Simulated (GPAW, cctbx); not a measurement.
# What do these deviations say about the bonding?

ZnSiP2, I-42d (no. 122), a = 5.4303 Å, b = 5.4303 Å, c = 10.5222 Å, α = 90.00°, β = 90.00°, γ = 90.00°.

```
atom  mult.       x    y    z
 Zn1      4       0  1/2  1/4
  P1      8  0.7325  1/4  1/8
 Si1      4     1/2    0  1/4
```

The start was typed in with rough parameters and relaxed.

Absolute values of the static structure factors of the conventional cell from DFT (PBE, GPAW) against free spherical atoms, in electrons:

```csv
hkl,d (Å),free atoms,crystal
101,4.826,38.89,38.62
112,3.102,170.57,171.48
103,2.946,47.39,47.36
200,2.715,54.46,53.51
004,2.631,53.20,52.34
202,2.413,0.99,0.99
211,2.366,45.74,45.50
213,1.997,35.00,34.73
105,1.962,41.95,41.67
220,1.920,194.42,193.59
```

**Question.** Which way does charge move, and which reflections show it best?

Project each element's phase sum on the total phase. |F| rises if density moves to atoms that scatter in phase and falls if it moves to atoms that scatter against it; the rule is for low angles, since changes of shape take over beyond. Where all elements are in phase the terms compete, and the compactness of the donor's and the acceptor's density matters too.

| hkl | Zn in phase | P in phase | Si in phase | change (e) | (%) |
| --- | --- | --- | --- | --- | --- |
| 101 | +2.8 | -0.4 | -2.8 | -0.27 | -0.7 |
| 112 | +3.4 | +4.2 | +3.4 | +0.92 | +0.5 |
| 103 | +2.8 | +0.4 | -2.8 | -0.03 | -0.1 |
| 200 | +4.0 | -7.9 | +4.0 | -0.95 | -1.7 |
| 004 | +4.0 | -8.0 | +4.0 | -0.86 | -1.6 |
| 202 | 0.0 | +0.1 | 0.0 | 0.00 | 0.0 |
| 211 | +2.8 | +0.6 | -2.8 | -0.23 | -0.5 |
| 213 | +2.8 | -0.2 | -2.8 | -0.27 | -0.8 |

Low-angle reflections that set elements apart and change by more than 0.05 e: 101, 200, 004, 211 and 213 (103 and 202 hardly move and tell little). The signs fit a gain of density on P and a loss on Zn and Si. The best witness is 200, -1.7 %, where P enters with -7.9. The real-space density agrees: Voronoi charges Zn +0.21, P -0.18, Si +0.14 e. The shortest bond, P–Si, has Δρ = +0.20 e/Å³ at its midpoint, a covalent bond charge.

What the underlying runs cost (ZnSiP2), on shared hosts:

| program | run | level | atoms | k-mesh | cutoff | hardware | wall time |
| --- | --- | --- | --- | --- | --- | --- | --- |
| GPAW | relaxation | PBE | 8 | 4×4×4 | 570 eV | 4 MPI ranks of Arm Neoverse V2 | 73 s |
| GPAW | SCF and density | PBE | 8 | 4×4×4 | 450 eV | 4 MPI ranks of Arm Neoverse V2 | 14 s |
| cctbx | structure factors | – | – | – | – | 1 thread of Arm Neoverse V2 | 0.29 s |

Each time is that of one step. Some steps read the files of earlier runs, which need not all be listed here.

[Outputs are excerpts: Python notices, other lines and further rows are left out; steps that failed or that the build refused (PBEsol, TPSS) are not shown.]

[Logs are printed without paths, hosts, clocks, repeated set-up lines and the standing remarks that a program may print on its own settings, such as how far it seeks lower states.]
